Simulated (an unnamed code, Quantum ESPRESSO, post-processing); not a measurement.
Records of electronic-structure calculations.

vacuum gap of 4.0 Å between two Al(100) faces: ballistic transmission. The cell holds 12 atoms: 12 Al. Its edges and angles: a = 2.857 Å, b = 2.857 Å, c = 26.220 Å, α = 90.0°, β = 90.0°, γ = 90.0°. It derives from Al. Regions: left lead, 6 atoms (6 Al); right lead, 6 atoms (6 Al). The structure is stacked along c, and the current runs across the ab planes. The calculation used plane-wave DFT, PBE, GBRV ultrasoft pseudopotentials (and 3 further levels or steps) in Quantum ESPRESSO 7.5, the unnamed code and post-processing, with cutoff 40 Ry, smearing, Marzari-Vanderbilt smearing, smearing width 0.01 Ry, SCF threshold 1.00e-7 Ry, gbrv-pbe-1.5 potentials, 8×8×1 k-mesh in one of its runs. The conductance from T at the Fermi level, a cell (G₀ = 2e²/h) is 0.163 G₀, the conductance per area is 155 S/μm² and the lead channels per spin are 1.56. The the same conductance by the unnamed code is 0.179 G₀. The junction conducts 0.163 G₀ a cell at the Fermi level (PBE, GBRV ultrasoft). At the Fermi level the junction passes 10 % of what the leads offer. The unnamed code finds a step of 34 meV across the lead's period inside the junction cell: the lead is too short to be bulk-like, which bears on both codes. The mean rests on 28 distinct points, the heaviest weighing 0.06, and the mesh was not tested, so even the second digit is unsure. The geometry is as built, not relaxed, and the leads are short. Semilocal functionals lack the image potential in a vacuum gap.

```xyz
12
Lattice="2.8567 0.0000 0.0000 0.0000 2.8567 0.0000 0.0000 0.0000 26.2200" Properties=species:S:1:pos:R:3 pbc="T T T"
Al    0.0000    0.0000    0.0000
Al    1.4284    1.4284    2.0200
Al    0.0000    0.0000    4.0400
Al    1.4284    1.4284    6.0600
Al    0.0000    0.0000    8.0800
Al    1.4284    1.4284   10.1000
Al    0.0000    0.0000   14.1000
Al    1.4284    1.4284   16.1200
Al    0.0000    0.0000   18.1400
Al    1.4284    1.4284   20.1600
Al    0.0000    0.0000   22.1800
Al    1.4284    1.4284   24.2000
```

Measured cost of this study's runs, whether or not they are used above (PBE, Al, 12 atoms):

| program | run | k-mesh | cutoff | hardware | wall time |
| --- | --- | --- | --- | --- | --- |
| unnamed code | SCF and transmission | 8×8×1 | 420 eV | 2 threads of Arm Neoverse N1, shared host | 30 s |

Each time is that of one step. Some steps read the files of earlier runs, which need not all be listed here.

[Logs are printed without paths, hosts, clocks, repeated set-up lines and the standing remarks that a program may print on its own settings, such as how far it seeks lower states.]

[Hosts, paths, dates, database ids (printed as entryN), source tags and the programs' standing remarks are cut or masked in the printed files.]

[Maps of the electrostatic potential energy from the unnamed code leave out the sawtooth potential of an applied field or a dipole correction, so their vacuum need not be flat; planar profiles and work functions include it.]
